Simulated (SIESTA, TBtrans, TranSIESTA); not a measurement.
## Transport through 2 layers of Au in Li(100), on the host's in-plane sites (relaxed at zero bias, lead layers held)

A study of how the conductance of 2 layers of Au in Li(100), on the host's in-plane sites (relaxed at zero bias, lead layers held) changes with the level of theory. The current runs along the third cell vector; the first and last atoms are layers of the leads.

Main program and level: SIESTA 5.4.2, TranSIESTA 5.4.2 and TBtrans 5.4.2; PBE, numerical atomic orbitals (DZP), PseudoDojo norm-conserving files converted to PSML; other levels are named step by step, in the first sound run; inputs show where later runs differ.

Report form: the programs' logs are mostly left out.

## Step 1: Set-up

The cell holds 14 atoms: 12 Li and 2 Au. Cell: a = 3.440 Å, b = 3.440 Å, c = 23.704 Å, α = 90.0°, β = 90.0°, γ = 90.0°. Regions: left electrode layer, 4 atoms (4 Li); scattering region, 6 atoms (4 Li and 2 Au); right electrode layer, 4 atoms (4 Li). The structure's axis is c.

## Step 2: Relaxation with the leads held

The cell was put together by a script, and a conductance hangs on how the channel binds, so the channel relaxes first, in a cell of fixed length. The input lists the atoms that are held; the electrode layers are among them, since they must match the electrode run.

Contents of RELAX.fdf:

```
SystemLabel RELAX
NumberOfAtoms 14
NumberOfSpecies 2
%block ChemicalSpeciesLabel
  1 3 Li
  2 79 Au
%endblock ChemicalSpeciesLabel
LatticeConstant 1.0 Ang
%block LatticeVectors
  3.440000 0.000000 0.000000
  0.000000 3.440000 0.000000
  0.000000 0.000000 23.703806
%endblock LatticeVectors
AtomicCoordinatesFormat Ang
%block AtomicCoordinatesAndAtomicSpecies
  0.000000 0.000000 0.860000 1
  1.720000 1.720000 2.580000 1
  0.000000 0.000000 4.300000 1
  1.720000 1.720000 6.020000 1
  0.000000 0.000000 7.740000 1
  1.720000 1.720000 9.460000 1
  0.000000 0.000000 11.085952 2
  1.720000 1.720000 12.617855 2
  0.000000 0.000000 14.243806 1
  1.720000 1.720000 15.963806 1
  0.000000 0.000000 17.683806 1
  1.720000 1.720000 19.403806 1
  0.000000 0.000000 21.123806 1
  1.720000 1.720000 22.843806 1
%endblock AtomicCoordinatesAndAtomicSpecies
XC.Functional GGA
XC.Authors PBE
PAO.BasisSize DZP
PAO.EnergyShift 0.01 Ry
PAO.SplitNorm 0.15
Mesh.Cutoff 300 Ry
ElectronicTemperature 800 K
Spin non-polarized
MaxSCFIterations 100
SCF.MustConverge false
SCF.DM.Tolerance 0.0002
SCF.H.Tolerance 0.002 eV
SCF.Mixer.Method Pulay
SCF.Mixer.Weight 0.05
SCF.Mixer.History 10
WriteMullikenPop 1
PAO.Polarization.NonPerturbative true
%block kgrid.MonkhorstPack
  8 0 0 0.0
  0 8 0 0.0
  0 0 2 0.0
%endblock kgrid.MonkhorstPack
Diag.ParallelOverK true
MD.TypeOfRun Broyden
MD.Steps 40
MD.MaxForceTol 0.05 eV/Ang
MD.MaxDispl 0.15 Ang
Geometry.Must.Converge false
WriteForces true
WriteMDXmol true
%block Geometry.Constraints
  atom [1 -- 4]
  atom [11 -- 14]
%endblock Geometry.Constraints
```

Command:

```console
$ OMP_NUM_THREADS=1 mpirun -n 4 siesta RELAX.fdf > relax.out
```

It took 5.9 min on 4 MPI ranks of Arm Neoverse V2, shared host; peak memory 0.94 GiB.

The steps of the relaxation:

| step | energy less that of the first step (eV) |
| --- | --- |
| 1 | 0.0000 |
| 2 | -0.0358 |
| 3 | -0.2868 |
| 4 | -0.3842 |
| 5 | -0.3379 |
| 6 | -0.1129 |
| 7 | -0.0917 |
| 8 | 0.2472 |
| 9 | -0.1656 |
| 10 | -0.2915 |
| 11 | -0.3924 |
| 12 | -0.3219 |
| 13 | -0.3879 |
| 14 | -0.3305 |
| 15 | -0.4828 |
| 16 | -0.3710 |
| 17 | -0.2566 |
| 18 | -0.5100 |
| 19 | -0.5195 |
| 20 | -0.5216 |

The atoms that moved most (Å):

| atom | dx | dy | dz | length |
| --- | --- | --- | --- | --- |
| Li6 | 0.000 | 0.000 | 0.464 | 0.464 |
| Li9 | 0.000 | 0.000 | -0.464 | 0.464 |
| Li5 | 0.000 | 0.000 | 0.392 | 0.392 |
| Li10 | 0.000 | 0.000 | -0.392 | 0.392 |
| Au8 | 0.000 | 0.000 | 0.095 | 0.095 |
| Au7 | 0.000 | 0.000 | -0.095 | 0.095 |

Final coordinates:

```xyz
14
Lattice="3.4400 0.0000 0.0000 0.0000 3.4400 0.0000 0.0000 0.0000 23.7038" Properties=species:S:1:pos:R:3 pbc="T T T"
Li    0.0000    0.0000    0.8600
Li    1.7200    1.7200    2.5800
Li    0.0000    0.0000    4.3000
Li    1.7200    1.7200    6.0200
Li    0.0000    0.0000    8.1317
Li    1.7200    1.7200    9.9241
Au    0.0000    0.0000   10.9913
Au    1.7200    1.7200   12.7126
Li    0.0000    0.0000   13.7797
Li    1.7200    1.7200   15.5721
Li    0.0000    0.0000   17.6838
Li    1.7200    1.7200   19.4038
Li    0.0000    0.0000   21.1238
Li    1.7200    1.7200   22.8438
```

This step gave:

| Property | Result |
| --- | --- |
| free energy | -10414.6666 eV |
| Fermi energy | -5.515 eV |
| orbitals | 110 |
| largest force component on a free atom | 0.008842 eV/Å |
| geometry steps | 21 |

The path lists 20 of the run's 21 geometries; the energy of the last one is missing from the table. From the first geometry to the last the energy changes by -0.523 eV.

## Step 3: One principal layer of the lead

This step: PBE, numerical atomic orbitals (DZP), PseudoDojo norm-conserving files converted to PSML; periodic bulk run (SIESTA 5.4.2).

System of this step: principal layer of the lead. The cell holds 4 atoms: 4 Li. Cell: a = 3.440 Å, b = 3.440 Å, c = 6.880 Å, α = 90.0°, β = 90.0°, γ = 90.0°. The structure's axis is c.

First the electrode alone: a periodic run of one principal layer, saved for the self-energies. Its Fermi level is the reference for all that follows.

Contents of ELEC.fdf:

```
SystemLabel ELEC
NumberOfAtoms 4
NumberOfSpecies 2
%block ChemicalSpeciesLabel
  1 3 Li
  2 79 Au
%endblock ChemicalSpeciesLabel
LatticeConstant 1.0 Ang
%block LatticeVectors
  3.440000 0.000000 0.000000
  0.000000 3.440000 0.000000
  0.000000 0.000000 6.880000
%endblock LatticeVectors
AtomicCoordinatesFormat Ang
%block AtomicCoordinatesAndAtomicSpecies
  0.000000 0.000000 0.860000 1
  1.720000 1.720000 2.580000 1
  0.000000 0.000000 4.300000 1
  1.720000 1.720000 6.020000 1
%endblock AtomicCoordinatesAndAtomicSpecies
XC.Functional GGA
XC.Authors PBE
PAO.BasisSize DZP
PAO.EnergyShift 0.01 Ry
PAO.SplitNorm 0.15
Mesh.Cutoff 300 Ry
ElectronicTemperature 300 K
Spin non-polarized
MaxSCFIterations 200
SCF.MustConverge true
SCF.DM.Tolerance 0.0001
SCF.H.Tolerance 0.001 eV
SCF.Mixer.Method Pulay
SCF.Mixer.Weight 0.05
SCF.Mixer.History 10
WriteMullikenPop 1
PAO.Polarization.NonPerturbative true
%block kgrid.MonkhorstPack
  8 0 0 0.0
  0 8 0 0.0
  0 0 14 0.0
%endblock kgrid.MonkhorstPack
Diag.ParallelOverK true
TS.HS.Save true
TS.DE.Save true
```

Command:

```console
$ OMP_NUM_THREADS=1 mpirun -n 4 siesta ELEC.fdf > dzp.lead.out
```

Run time: 3.4 s. Hardware: 4 MPI ranks; peak memory 0.7 GiB.

Numbers from this step:

- free energy: -783.4289 eV
- Fermi energy: -6.041 eV
- orbitals: 24
- largest coupling past the next principal layer: 0.002195 eV

SIESTA lists orbital radii in bohr. The longest on the lead's atoms, 8.99 bohr, is 4.76 Å, so two such orbitals overlap up to 9.51 Å; the nearest atoms of layers two apart are 8.94 Å apart. The projectors of the pseudopotentials let the Hamiltonian reach a little farther than the overlap.

The open system couples each principal layer to its neighbours alone. The stored Hamiltonian's elements past the next layer are 0.0022 eV at most, small enough to leave out.

## Step 4: The junction at zero bias, case PBE, DZP

This step: PBE, numerical atomic orbitals (DZP), PseudoDojo norm-conserving files converted to PSML; open system by non-equilibrium Green functions (TranSIESTA 5.4.2).

System of this step: 2 layers of Au in Li(100), on the host's in-plane sites as built, then relaxed. The cell holds 14 atoms: 12 Li and 2 Au. Its edges and angles: a = 3.440 Å, b = 3.440 Å, c = 23.704 Å, α = 90.0°, β = 90.0°, γ = 90.0°. Regions: left electrode layer, 4 atoms (4 Li); scattering region, 6 atoms (4 Li and 2 Au); right electrode layer, 4 atoms (4 Li). The structure's axis is c.

Now the junction itself. A periodic cycle gives a start, then the density is found from Green functions with open boundaries, summed on a complex contour that starts below the deepest valence shell.

Contents of DEV.fdf:

```
SystemLabel DEV
NumberOfAtoms 14
NumberOfSpecies 2
%block ChemicalSpeciesLabel
  1 3 Li
  2 79 Au
%endblock ChemicalSpeciesLabel
LatticeConstant 1.0 Ang
%block LatticeVectors
  3.440000 0.000000 0.000000
  0.000000 3.440000 0.000000
  0.000000 0.000000 23.703806
%endblock LatticeVectors
AtomicCoordinatesFormat Ang
%block AtomicCoordinatesAndAtomicSpecies
  0.000000 0.000000 0.860000 1
  1.720000 1.720000 2.580000 1
  0.000000 0.000000 4.300000 1
  1.720000 1.720000 6.020000 1
  0.000000 0.000000 8.131715 1
  1.720000 1.720000 9.924149 1
  -0.000000 -0.000000 10.991265 2
  1.720000 1.720000 12.712578 2
  -0.000000 0.000000 13.779719 1
  1.720000 1.720000 15.572144 1
  0.000000 0.000000 17.683806 1
  1.720000 1.720000 19.403806 1
  0.000000 0.000000 21.123806 1
  1.720000 1.720000 22.843806 1
%endblock AtomicCoordinatesAndAtomicSpecies
XC.Functional GGA
XC.Authors PBE
PAO.BasisSize DZP
PAO.EnergyShift 0.01 Ry
PAO.SplitNorm 0.15
Mesh.Cutoff 300 Ry
ElectronicTemperature 300 K
Spin non-polarized
MaxSCFIterations 200
SCF.MustConverge true
SCF.DM.Tolerance 0.002
SCF.H.Tolerance 0.03 eV
TS.SCF.DM.Tolerance 0.0001
TS.SCF.H.Tolerance 2.205e-04 Ry
SCF.Mixer.Method Pulay
SCF.Mixer.Weight 0.05
SCF.Mixer.History 10
WriteMullikenPop 1
PAO.Polarization.NonPerturbative true
%block kgrid.MonkhorstPack
  8 0 0 0.0
  0 8 0 0.0
  0 0 2 0.0
%endblock kgrid.MonkhorstPack
%block TS.Elecs
  Left
  Right
%endblock TS.Elecs
%block TS.Elec.Left
  HS ELEC.TSHS
  DM-init bulk
  chemical-potential Left
  semi-inf-direction -A3
  electrode-position 1
  bulk true
  Eta 0.0001 eV
  Out-of-core true
  tbt.Out-of-core false
%endblock TS.Elec.Left
%block TS.Elec.Right
  HS ELEC.TSHS
  DM-init bulk
  chemical-potential Right
  semi-inf-direction +A3
  electrode-position end -1
  bulk true
  Eta 0.0001 eV
  Out-of-core true
  tbt.Out-of-core false
%endblock TS.Elec.Right
%block TS.ChemPots
  Left
  Right
%endblock TS.ChemPots
%block TS.ChemPot.Left
  mu V/2
  contour.eq
    begin
      C-Left
      T-Left
    end
%endblock TS.ChemPot.Left
%block TS.Contour.C-Left
  part circle
  from -130.0 eV + V/2 to -10 kT + V/2
  points 40
  method g-legendre
%endblock TS.Contour.C-Left
%block TS.Contour.T-Left
  part tail
  from prev to inf
  points 10
  method g-fermi
%endblock TS.Contour.T-Left
%block TS.ChemPot.Right
  mu -V/2
  contour.eq
    begin
      C-Right
      T-Right
    end
%endblock TS.ChemPot.Right
%block TS.Contour.C-Right
  part circle
  from -130.0 eV - V/2 to -10 kT - V/2
  points 40
  method g-legendre
%endblock TS.Contour.C-Right
%block TS.Contour.T-Right
  part tail
  from prev to inf
  points 10
  method g-fermi
%endblock TS.Contour.T-Right
TS.Elecs.Neglect.Principal true
TS.Contours.Eq.Pole 2.5 eV
%block TS.Contours.nEq
  neq
%endblock TS.Contours.nEq
%block TS.Contour.nEq.neq
  part line
  from -|V|/2 - 5 kT to |V|/2 + 5 kT
  delta 0.02 eV
  method mid-rule
%endblock TS.Contour.nEq.neq
Diag.ParallelOverK true
SaveElectrostaticPotential true
DM.UseSaveDM true
SolutionMethod transiesta
TS.Voltage 0 eV
TS.SCF.dQ.Converge false
TS.Contours.nEq.Eta 0.005 eV
```

Command:

```console
$ OMP_NUM_THREADS=1 mpirun -n 4 siesta DEV.fdf > dzp.scf0.out
```

Run time: 4 min. Hardware: 4 MPI ranks; peak memory 0.86 GiB.

The cycle did not converge within its cap.

## Step 5: Self-consistent junction, 0 V, case basis DZ

This step: PBE, numerical atomic orbitals (DZ), PseudoDojo norm-conserving files converted to PSML; open system by non-equilibrium Green functions (TranSIESTA 5.4.2).

Changed here: basis DZ. A smaller basis is cheaper as a rule and a larger one more complete; the conductance shows what that is worth. The electrode was run again at this level first.

DEV.fdf, as its differences from that of step 4:

```diff
@@ -32,3 +32,3 @@
 XC.Authors PBE
-PAO.BasisSize DZP
+PAO.BasisSize DZ
 PAO.EnergyShift 0.01 Ry
```

Command:

```console
$ OMP_NUM_THREADS=1 mpirun -n 4 siesta DEV.fdf > dz.scf0.out
```

Elapsed: 35 s, on 4 MPI ranks; peak memory 0.73 GiB.

The open region is not held to a fixed charge; it ends 0.013 electron over neutrality, which is small.

## Step 6: Transmission at zero bias, case basis DZ

This step: PBE, numerical atomic orbitals (DZ), PseudoDojo norm-conserving files converted to PSML; open system by non-equilibrium Green functions (TBtrans 5.4.2).

T(E) comes from the Green function of the saved Hamiltonian with both leads attached, energy by energy.

Contents of TBT.fdf:

```
TS.Voltage 0 eV
%block TBT.k
  14 0 0 0.0
  0 14 0 0.0
  0 0 1 0.0
%endblock TBT.k
%block TBT.Contour.line
  from -1.02 eV to 1.02 eV
  delta 0.04 eV
  method mid-rule
%endblock TBT.Contour.line
TBT.T.Bulk true
TBT.DOS.Gf true
TBT.T.Eig 0
TBT.Elecs.Eta 0.0001 eV
%include DEV.fdf
```

Command:

```console
$ OMP_NUM_THREADS=1 mpirun -n 4 tbtrans TBT.fdf > dz.tbt0.out
```

The job ended after 1.9 s (4 MPI ranks; peak memory 0.16 GiB).

This step gave:

```
transmission at the Fermi level : 0.9066
open channels of the lead       : 1.229
conductance                     : 0.8994 G₀
conductance per area            : 5.89e14 S/m²
```

One spin. Table of transmission by energy, zero at the Fermi level:

| energy (eV) | transmission |
| --- | --- |
| -1.000 | 0.573 |
| -0.920 | 0.600 |
| -0.880 | 0.606 |
| -0.800 | 0.634 |
| -0.720 | 0.649 |
| -0.640 | 0.664 |
| -0.600 | 0.688 |
| -0.520 | 0.706 |
| -0.440 | 0.730 |
| -0.360 | 0.758 |
| -0.320 | 0.777 |
| -0.240 | 0.806 |
| -0.160 | 0.839 |
| -0.120 | 0.863 |
| -0.040 | 0.858 |
| 0.000 | 0.907 |
| 0.040 | 0.921 |
| 0.120 | 0.961 |
| 0.160 | 0.973 |
| 0.240 | 0.959 |
| 0.320 | 0.983 |
| 0.360 | 1.04 |
| 0.440 | 1.06 |
| 0.520 | 1.07 |
| 0.600 | 1.08 |
| 0.640 | 1.09 |
| 0.720 | 1.11 |
| 0.800 | 1.13 |
| 0.880 | 1.14 |
| 0.920 | 1.14 |
| 1.000 | 1.14 |

At the mean Fermi level; k in fractions of b1, b2. Transmission by k, the first 40 of 100 rows:

| k1 | k2 | weight | t |
| --- | --- | --- | --- |
| -0.4286 | 0 | 0.0102 | 1.809 |
| -0.3571 | 0 | 0.0102 | 0.9811 |
| -0.2857 | 0 | 0.0102 | 0.8643 |
| -0.2143 | 0 | 0.0102 | 0.9859 |
| -0.1429 | 0 | 0.0102 | 0.932 |
| -0.07143 | 0 | 0.0102 | 0.933 |
| 0 | 0 | 0.005102 | 0.94 |
| 0.5 | 0 | 0.005102 | 1.979 |
| -0.4286 | 0.07143 | 0.0102 | 1.77 |
| -0.3571 | 0.07143 | 0.0102 | 0.8591 |
| -0.2857 | 0.07143 | 0.0102 | 0.867 |
| -0.2143 | 0.07143 | 0.0102 | 0.9942 |
| -0.1429 | 0.07143 | 0.0102 | 0.943 |
| -0.07143 | 0.07143 | 0.0102 | 0.9319 |
| 0 | 0.07143 | 0.0102 | 0.933 |
| 0.07143 | 0.07143 | 0.0102 | 0.9319 |
| 0.1429 | 0.07143 | 0.0102 | 0.943 |
| 0.2143 | 0.07143 | 0.0102 | 0.9942 |
| 0.2857 | 0.07143 | 0.0102 | 0.867 |
| 0.3571 | 0.07143 | 0.0102 | 0.8591 |
| 0.4286 | 0.07143 | 0.0102 | 1.77 |
| 0.5 | 0.07143 | 0.0102 | 1.956 |
| -0.4286 | 0.1429 | 0.0102 | 1.599 |
| -0.3571 | 0.1429 | 0.0102 | 0.00121 |
| -0.2857 | 0.1429 | 0.0102 | 0.854 |
| -0.2143 | 0.1429 | 0.0102 | 0.9977 |
| -0.1429 | 0.1429 | 0.0102 | 0.9751 |
| -0.07143 | 0.1429 | 0.0102 | 0.943 |
| 0 | 0.1429 | 0.0102 | 0.932 |
| 0.07143 | 0.1429 | 0.0102 | 0.943 |
| 0.1429 | 0.1429 | 0.0102 | 0.9751 |
| 0.2143 | 0.1429 | 0.0102 | 0.9977 |
| 0.2857 | 0.1429 | 0.0102 | 0.854 |
| 0.3571 | 0.1429 | 0.0102 | 0.00121 |
| 0.4286 | 0.1429 | 0.0102 | 1.599 |
| 0.5 | 0.1429 | 0.0102 | 1.812 |
| -0.4286 | 0.2143 | 0.0102 | 1.245 |
| -0.3571 | 0.2143 | 0.0102 | 0.4946 |
| -0.2857 | 0.2143 | 0.0102 | 0.7973 |
| -0.2143 | 0.2143 | 0.0102 | 0.9423 |

Mulliken DOS an atom, one spin over height of the atomic layer and energy from the Fermi level.

Ten even steps from '_' (0.027 states/eV) to '@' (0.608 states/eV), each cell a mean:
```
@@________@@
@@________@@
@@__....__@@
@@__....__@@
@@__....__@@
@@__....__@@
@@__....__@@
@@__....__@@
##__....__##
##__....__##
**__....__**
**__....__**
**__....__**
**__....__**
**__....__**
++__....__++
++__....__++
++__....__++
==__....__==
==__....__==
++__....__++
==__....__==
```
Columns: height of the atomic layer (Å) from 8.13 to 15.6 (not evenly spaced); rows upwards: energy from the Fermi level (eV) from -1 to 1.

One spin. The open channels of the lead by energy, zero at the Fermi level:

| energy (eV) | open channels of the lead |
| --- | --- |
| -1.000 | 0.943 |
| -0.960 | 0.984 |
| -0.880 | 1.00 |
| -0.840 | 1.00 |
| -0.800 | 1.05 |
| -0.720 | 1.07 |
| -0.680 | 1.09 |
| -0.640 | 1.09 |
| -0.560 | 1.13 |
| -0.520 | 1.13 |
| -0.440 | 1.13 |
| -0.400 | 1.13 |
| -0.360 | 1.13 |
| -0.280 | 1.13 |
| -0.240 | 1.17 |
| -0.200 | 1.17 |
| -0.120 | 1.19 |
| -0.080 | 1.19 |
| -0.040 | 1.19 |
| 0.000 | 1.23 |
| 0.040 | 1.23 |
| 0.080 | 1.19 |
| 0.120 | 1.23 |
| 0.200 | 1.23 |
| 0.240 | 1.19 |
| 0.280 | 1.25 |
| 0.360 | 1.33 |
| 0.400 | 1.33 |
| 0.440 | 1.33 |
| 0.520 | 1.33 |
| 0.560 | 1.33 |
| 0.640 | 1.37 |
| 0.680 | 1.37 |
| 0.720 | 1.37 |
| 0.800 | 1.37 |
| 0.840 | 1.37 |
| 0.880 | 1.37 |
| 0.960 | 1.37 |
| 1.000 | 1.37 |

One spin; device region. Table of density of states, device by energy, zero at the Fermi level; read off at these points:

| energy (eV) | density of states, device (states/eV) |
| --- | --- |
| -1.000 | 0.827 |
| -0.920 | 0.947 |
| -0.880 | 0.898 |
| -0.840 | 1.20 |
| -0.800 | 0.926 |
| -0.720 | 0.916 |
| -0.640 | 0.923 |
| -0.600 | 0.975 |
| -0.520 | 0.983 |
| -0.440 | 1.02 |
| -0.360 | 1.07 |
| -0.320 | 1.11 |
| -0.280 | 1.42 |
| -0.240 | 1.14 |
| -0.160 | 1.17 |
| -0.120 | 1.16 |
| -0.040 | 1.12 |
| 0.000 | 1.19 |
| 0.040 | 1.22 |
| 0.120 | 1.25 |
| 0.160 | 1.27 |
| 0.240 | 1.24 |
| 0.320 | 1.46 |
| 0.360 | 1.42 |
| 0.440 | 1.40 |
| 0.520 | 1.39 |
| 0.600 | 1.42 |
| 0.640 | 1.45 |
| 0.720 | 1.46 |
| 0.760 | 1.55 |
| 0.800 | 1.45 |
| 0.880 | 1.43 |
| 0.920 | 1.42 |
| 1.000 | 1.39 |

The conductance is 0.899 G0. The layers next to the electrodes carry up to 8.3 times the density of states of their neighbours, as a mean over the energy window, which a clean join to the bulk electrodes would not give, so these densities of states aren't the junction's own. In two junctions of this kind that were run again with their own Hamiltonian in the electrode layers, the excess vanished and the conductance moved by 4 and 5 % (one of them with a smaller broadening too); single k-points can move more. By hand: With G0 = 2e²/h = 77.48 µS, G = 0.899 × 77.48 µS = 69.7 µS, a resistance of 14.3 kΩ a cell. Per area that is a resistance of 0.00170 Ω µm², or 0.439 fΩ m² once the contact resistance of the lead's 1.213 channels (thermal mean) is taken off.

## Step 7: The junction at zero bias

This step: PBE, numerical atomic orbitals (TZP), PseudoDojo norm-conserving files converted to PSML; open system by non-equilibrium Green functions (TranSIESTA 5.4.2).

Changed here: basis TZP. A smaller basis is cheaper as a rule and a larger one more complete; the conductance shows what that is worth. The electrode was run again at this level first.

DEV.fdf, as its differences from that of step 5:

```diff
@@ -32,3 +32,3 @@
 XC.Authors PBE
-PAO.BasisSize DZ
+PAO.BasisSize TZP
 PAO.EnergyShift 0.01 Ry
```

Command:

```console
$ OMP_NUM_THREADS=1 mpirun -n 4 siesta DEV.fdf > tzp.scf0.out
```

Wall time 5.9 min (4 MPI ranks); peak memory 0.91 GiB.

The run stopped without converging, so none of its numbers is a property of the system.

The cycle did not converge within its cap.

## Step 8: The junction at zero bias

This step: PBE, numerical atomic orbitals (DZP), PseudoDojo norm-conserving files converted to PSML; open system by non-equilibrium Green functions (TranSIESTA 5.4.2).

Changed here: energy shift 0.02 Ry. The energy shift sets how far the orbitals reach: a smaller one gives longer tails, which matter for tunnelling. The electrode was run again at this level first.

DEV.fdf, as its differences from that of step 7:

```diff
@@ -32,4 +32,4 @@
 XC.Authors PBE
-PAO.BasisSize TZP
-PAO.EnergyShift 0.01 Ry
+PAO.BasisSize DZP
+PAO.EnergyShift 0.02 Ry
 PAO.SplitNorm 0.15
```

Command:

```console
$ OMP_NUM_THREADS=1 mpirun -n 4 siesta DEV.fdf > short.scf0.out
```

The job ended after 70 s (4 MPI ranks; peak memory 0.8 GiB).

The run finished with changed settings (shift = 0.02); it serves as a test.

The cycle met its tolerances with 51 electrons missing, so this case is not a sound solution and its transmission is not used. The charge balance is the check that shows it.

Side by side:

| quantity | this run | sound run | difference |
| --- | --- | --- | --- |
| orbitals | 110 | 68 | 42 |
| excess charge of the open region (e) | -50.7 | 0.0128 | -50.7 |

The two runs differ clearly in the excess charge of the open region: -50.7 e against 0.0128 e.

## Step 9: T(E) at 0 V

This step: PBE, numerical atomic orbitals (DZP), PseudoDojo norm-conserving files converted to PSML; open system by non-equilibrium Green functions (TBtrans 5.4.2).

TBT.fdf is that of step 6.

Command:

```console
$ OMP_NUM_THREADS=1 mpirun -n 4 tbtrans TBT.fdf > short.tbt0.out
```

Elapsed: 4.3 s, on 4 MPI ranks; peak memory 0.17 GiB.

The run finished with changed settings (shift = 0.02); it serves as a test.

The cycle met its tolerances with 51 electrons missing, so this case is not a sound solution and its transmission is not used. The charge balance is the check that shows it.

The two runs compared:

| quantity | this run | sound run | difference |
| --- | --- | --- | --- |
| transmission at the Fermi level | 3.534e-4 | 0.90657 | -0.906 |
| open channels of the lead | 1.2291 | 1.2289 | 1.9e-4 |
| conductance (G₀) | 3.519e-4 | 0.89944 | -0.899 |
| conductance per area (S/m²) | 2.304e11 | 5.889e14 | -5.9e14 |

The two runs differ clearly in the transmission at the Fermi level: 3.5e-4 against 0.907.

(Continued in part 2 of 2.)

[Logs are printed without paths, hosts, clocks, repeated set-up lines and the standing remarks that a program may print on its own settings, such as how far it seeks lower states.]

[Hosts, paths, dates, database ids (printed as entryN), source tags and the programs' standing remarks are cut or masked in the printed files.]
